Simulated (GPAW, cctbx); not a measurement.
# Mg3ZnO4: the scripts behind a bonding study

Short scripts, each with its output. The cell is our own: ordered rocksalt alloy in the eight-atom cube, 1 of 4 Mg sites given to Zn.

### 1. Relax the structure

```text
cell
1.0
     4.274500000    0.000000000    0.000000000
     0.000000000    4.274500000    0.000000000
     0.000000000    0.000000000    4.274500000
Zn O Mg
1 4 3
Direct
0.000000000 0.000000000 0.000000000
0.500000000 0.000000000 0.000000000
0.500000000 0.500000000 0.500000000
0.000000000 0.000000000 0.500000000
0.000000000 0.500000000 0.000000000
0.000000000 0.500000000 0.500000000
0.500000000 0.000000000 0.500000000
0.500000000 0.500000000 0.000000000
```

```python
from ase.constraints import FixSymmetry
from ase.filters import FrechetCellFilter
from ase.io import read, write
from ase.optimize import BFGS
from ase.parallel import parprint
from gpaw import GPAW, PW, FermiDirac

atoms = read("start.vasp")
atoms.set_constraint(FixSymmetry(atoms))
atoms.calc = GPAW(mode=PW(900), xc="PBE", kpts={"size": (5, 5, 5), "gamma": True},
                 occupations=FermiDirac(0.02), maxiter=160, symmetry={"tolerance": 1e-5}, txt="relax.txt")
BFGS(FrechetCellFilter(atoms), maxstep=0.15).run(fmax=0.02, steps=60)
parprint("cell  %.4f %.4f %.4f  %.2f %.2f %.2f" % tuple(atoms.cell.cellpar()))
parprint("volume %.3f A^3, largest force %.3f eV/A, largest stress %.2f GPa" % (atoms.get_volume(), abs(atoms.get_forces()).max(), 160.218 * abs(atoms.get_stress()).max()))
atoms.set_constraint()
write("relaxed.vasp", atoms, direct=True)
```

```console
$ OMP_NUM_THREADS=1 mpirun -n 4 gpaw python run.py > gpaw.log
```

```text
      Step        Energy          fmax
BFGS:    0      -45.653084        0.004706
cell  4.2745 4.2745 4.2745  90.00 90.00 90.00
volume 78.101 A^3, largest force 0.000 eV/A, largest stress 0.08 GPa
```

Time: 19 s on 4 cores of Arm Neoverse V2 (shared host), peak memory 0.82 GiB.

### 2. Build the all-electron density and subtract free atoms

```text
cell
1.0
     4.274500000    0.000000000    0.000000000
     0.000000000    4.274500000    0.000000000
     0.000000000    0.000000000    4.274500000
Zn Mg O
1 3 4
Direct
0.000000000 0.000000000 0.000000000
0.000000000 0.500000000 0.500000000
0.500000000 0.000000000 0.500000000
0.500000000 0.500000000 0.000000000
0.500000000 0.000000000 0.000000000
0.500000000 0.500000000 0.500000000
0.000000000 0.000000000 0.500000000
0.000000000 0.500000000 0.000000000
```

```python
import numpy as np
from ase.io import read
from ase.units import Bohr
from gpaw import GPAW, PW, FermiDirac
from gpaw.calculator import GPAW as OldGPAW
from gpaw.mpi import serial_comm, world
from scipy.special import erfc
from scipy.spatial import cKDTree

atoms = read("cell.vasp")
atoms.calc = GPAW(mode=PW(600), xc="PBE", kpts={"size": (5, 5, 5), "gamma": True},
                 occupations=FermiDirac(0.02), maxiter=160, symmetry={"tolerance": 1e-5}, txt="scf.txt")
atoms.get_potential_energy()
rho = atoms.calc.get_all_electron_density(gridrefinement=2)
moments = atoms.get_magnetic_moments() if atoms.calc.get_number_of_spins() == 2 else np.zeros(len(atoms))
total = atoms.get_magnetic_moment() if moments.any() else 0.0
if world.rank == 0:
    free = OldGPAW(mode=PW(600), xc="PBE", txt=None, communicator=serial_comm)
    neutral = atoms.copy()
    neutral.set_initial_magnetic_moments(None)
    free.initialize(neutral)
    free.set_positions(neutral)
    drho = rho - free.get_all_electron_density(gridrefinement=2)
    # GPAW starts from confined atoms: exchange their smooth part for that of the datasets' free atoms
    h = np.stack(np.meshgrid(*[np.fft.fftfreq(n, 1 / n) for n in drho.shape], indexing="ij"), -1)
    gabs = np.linalg.norm(h @ atoms.cell.reciprocal(), axis=-1)
    tails = np.fft.fftn(free.get_pseudo_density(gridrefinement=2))
    g, form, v0 = np.linspace(0, gabs.max(), 1500), {}, 0
    for e in set(atoms.symbols):
        idx = atoms.symbols.search(e)
        d = free.setups[idx[0]].data
        r, w = d.rgd.r_g * Bohr, d.rgd.r_g**2 * d.rgd.dr_g
        j0 = np.sinc(2 * g[:, None] * r)
        smooth = sum(f * p**2 for f, p in zip(d.f_j, d.phit_jg)) + np.sqrt(4 * np.pi) * d.nct_g
        full = sum(f * p**2 for f, p in zip(d.f_j, d.phi_jg)) + np.sqrt(4 * np.pi) * d.nc_g
        phase = sum(np.exp(-2j * np.pi * h @ s) for s in atoms.get_scaled_positions()[idx])
        tails -= np.interp(gabs, g, j0 @ (smooth * w)) * phase * drho.size / atoms.get_volume()
        form[e] = j0 @ (full * w)
        v0 += 2 * np.pi / 3 * 14.3996 * (full * w * r**2).sum() * len(idx)  # V A^3
    tails *= 0.5 * erfc((gabs - 1.8) / 0.25)  # the tails differ at long wavelengths alone
    drho += np.fft.ifftn(tails).real  # crystal minus superposed spherical free atoms
    np.save("drho.npy", drho)
    dv = atoms.get_volume() / drho.size
    print("grid", drho.shape, " electrons %.3f" % (rho.sum() * dv), " moved by bonding %.3f e" % (abs(drho).sum() * dv / 2))
    pts = np.indices(drho.shape).reshape(3, -1).T / drho.shape @ atoms.cell
    shifts = (np.indices((3, 3, 3)).reshape(3, -1).T - 1) @ atoms.cell
    images = (atoms.positions[None] + shifts[:, None]).reshape(-1, 3)
    dist, idx = cKDTree(images).query(pts, k=4)
    out = drho.ravel()[dist[:, 0] > 0.5]
    print("deformation density beyond 0.5 A of the nuclei: max %.3f, min %.3f e/A^3" % (out.max(), out.min()))
    tie = dist < dist[:, :1] + 1e-4
    q = -np.bincount((idx % len(atoms))[tie], (drho.ravel()[:, None] / tie.sum(1, keepdims=True) * tie)[tie], len(atoms)) * dv
    print("atom        x       y       z   Voronoi charge  moment")
    for a, s, c, m in zip(atoms, atoms.get_scaled_positions(), q, moments):
        print("%-2s%-3d %7.4f %7.4f %7.4f %10.3f %10.2f" % (a.symbol, a.index + 1, *s, c, m))
    np.savez("free.npz", g=g, **form)
    print("mean inner potential of superposed free atoms %.3f V" % (v0 / atoms.get_volume()))
    print("total magnetic moment %.3f muB" % total)
```

```console
$ OMP_NUM_THREADS=1 mpirun -n 4 gpaw python run.py > gpaw.log
```

```text
grid (50, 50, 50)  electrons 98.000  moved by bonding 2.024 e
deformation density beyond 0.5 A of the nuclei: max 0.209, min -0.097 e/A^3
atom        x       y       z   Voronoi charge  moment
Zn1    0.0000  0.0000  0.0000      0.495       0.00
Mg2    0.0000  0.5000  0.5000      0.381       0.00
Mg3    0.5000  0.0000  0.5000      0.381       0.00
Mg4    0.5000  0.5000  0.0000      0.381       0.00
O 5    0.5000  0.0000  0.0000     -0.400       0.00
O 6    0.5000  0.5000  0.5000     -0.437       0.00
O 7    0.0000  0.0000  0.5000     -0.400       0.00
O 8    0.0000  0.5000  0.0000     -0.400       0.00
mean inner potential of superposed free atoms 17.826 V
total magnetic moment 0.000 muB
```

Time: 14 s.

### 3. Fourier-transform the difference

```python
from cctbx import adptbx, crystal, miller, xray
from cctbx.eltbx import tiny_pse
import numpy as np

cs = crystal.symmetry(unit_cell=(4.2745, 4.2745, 4.2745, 90, 90, 90), space_group_symbol='Hall: -P 4 2 3')  # Pm-3m
atoms = [  # label, site, U (iso, or U11 U22 U33 U12 U13 U23 in A^2), occupancy
    ("Zn1", (0, 0, 0), 0.0000, 1),
    ("Mg1", (0, 0.5, 0.5), 0.0000, 1),
    ("O1", (0.5, 0, 0), 0.0000, 1),
    ("O2", (0.5, 0.5, 0.5), 0.0000, 1),
]
xs = xray.structure(crystal_symmetry=cs)
for label, site, u, occ in atoms:
    u = adptbx.u_cif_as_u_star(cs.unit_cell(), u) if isinstance(u, tuple) else u
    xs.add_scatterer(xray.scatterer(label, site=site, u=u, occupancy=occ))
xs.scattering_type_registry(table="wk1995")
drho = np.load("drho.npy")
T = np.array([[1, 0, 0], [0, 1, 0], [0, 0, 1]])  # conventional axes in terms of the primitive ones
dF = np.fft.ifftn(drho) * 78.10089  # electrons a conventional cell, indexed by primitive hkl
ms = miller.build_set(cs, anomalous_flag=False, d_min=0.9).sort("resolution")
iam = ms.structure_factors_from_scatterers(xs, algorithm="direct").f_calc()
p1 = xs.expand_to_p1()
z = np.array([tiny_pse.table(sc.scattering_type).atomic_number() for sc in p1.scatterers()])
x = np.array(p1.sites_frac())
free = np.load("free.npz")
print("static structure factors of the conventional cell: F in electrons, V (Mott-Bethe) in volts")
print("   h  k  l      d  |F| table  |F| free   |F| DFT   change   |V| free  |V| DFT  change %")
for h, d, table in list(zip(ms.indices(), ms.d_spacings().data(), iam.data()))[:26]:
    df = dF[tuple(np.rint(np.linalg.solve(T, h)).astype(int))]
    phase = np.exp(2j * np.pi * x @ h)
    f = sum(np.interp(1 / d, free["g"], free[sc.scattering_type]) * p for sc, p in zip(p1.scatterers(), phase))
    fz = (z * phase).sum()
    c = 14.3996 * d * d / (np.pi * cs.unit_cell().volume())
    v0, v1 = abs(fz - f) * c, abs(fz - f - df) * c
    print("%4d%3d%3d %7.4f %9.3f %9.3f %9.3f %8.3f %9.3f %8.3f %8s" % (h + (d, abs(table), abs(f), abs(f + df), abs(f + df) - abs(f), v0, v1, "%.1f" % (100 * (v1 / v0 - 1)) if v0 > 0.02 else "-")))
```

```console
$ python run.py
```

```text
static structure factors of the conventional cell: F in electrons, V (Mott-Bethe) in volts
   h  k  l      d  |F| table  |F| free   |F| DFT   change   |V| free  |V| DFT  change %
   0  1  0  4.2745    17.214    17.197    17.062   -0.135     0.861    1.005     16.8
   0  1  1  3.0225    16.297    16.263    16.210   -0.052     0.932    0.959      3.0
   1  1  1  2.4679    27.972    28.007    26.618   -1.389     2.142    2.638     23.2
   0  2  0  2.1373    68.153    67.855    68.871    1.016     8.081    7.809     -3.4
   0  2  1  1.9116    14.148    14.036    14.061    0.024     0.850    0.845     -0.6
   1  2  1  1.7451    13.585    13.471    13.551    0.080     0.809    0.795     -1.8
   0  2  2  1.5113    55.658    55.433    55.594    0.161     5.706    5.684     -0.4
   1  2  2  1.4248    12.190    12.109    12.194    0.085     0.702    0.692     -1.4
   0  3  0  1.4248    12.190    12.109    12.048   -0.061     0.702    0.709      1.0
   0  3  1  1.3517    11.803    11.736    11.728   -0.008     0.672    0.673      0.1
   1  3  1  1.2888    24.375    24.186    24.416    0.230     0.957    0.934     -2.3
   2  2  2  1.2339    47.498    47.385    47.330   -0.054     4.523    4.528      0.1
   0  3  2  1.1855    10.816    10.783    10.789    0.007     0.595    0.595     -0.1
   1  3  2  1.1424    10.534    10.509    10.548    0.039     0.574    0.571     -0.5
   0  4  0  1.0686    41.653    41.610    41.683    0.072     3.779    3.774     -0.1
   2  3  2  1.0367     9.797     9.788     9.811    0.022     0.518    0.517     -0.3
   0  4  1  1.0367     9.797     9.788     9.856    0.068     0.518    0.514     -0.8
   1  4  1  1.0075     9.582     9.576     9.666    0.090     0.502    0.496     -1.1
   0  3  3  1.0075     9.582     9.576     9.578    0.002     0.502    0.502     -0.0
   1  3  3  0.9806    19.937    19.827    19.919    0.092     0.800    0.795     -0.6
   0  4  2  0.9558    37.258    37.260    37.264    0.004     3.257    3.256     -0.0
   1  4  2  0.9328     9.008     9.008     9.064    0.056     0.459    0.456     -0.6
   2  3  3  0.9113     8.837     8.838     8.853    0.014     0.447    0.446     -0.2
```

Time: 0.27 s on 1 core of Arm Neoverse V2 (shared host), peak memory 0.08 GiB.

[Outputs are excerpts: Python notices, other lines and further rows are left out; steps that failed or that the build refused (PBEsol, TPSS) are not shown.]

[Logs are printed without paths, hosts, clocks, repeated set-up lines and the standing remarks that a program may print on its own settings, such as how far it seeks lower states.]
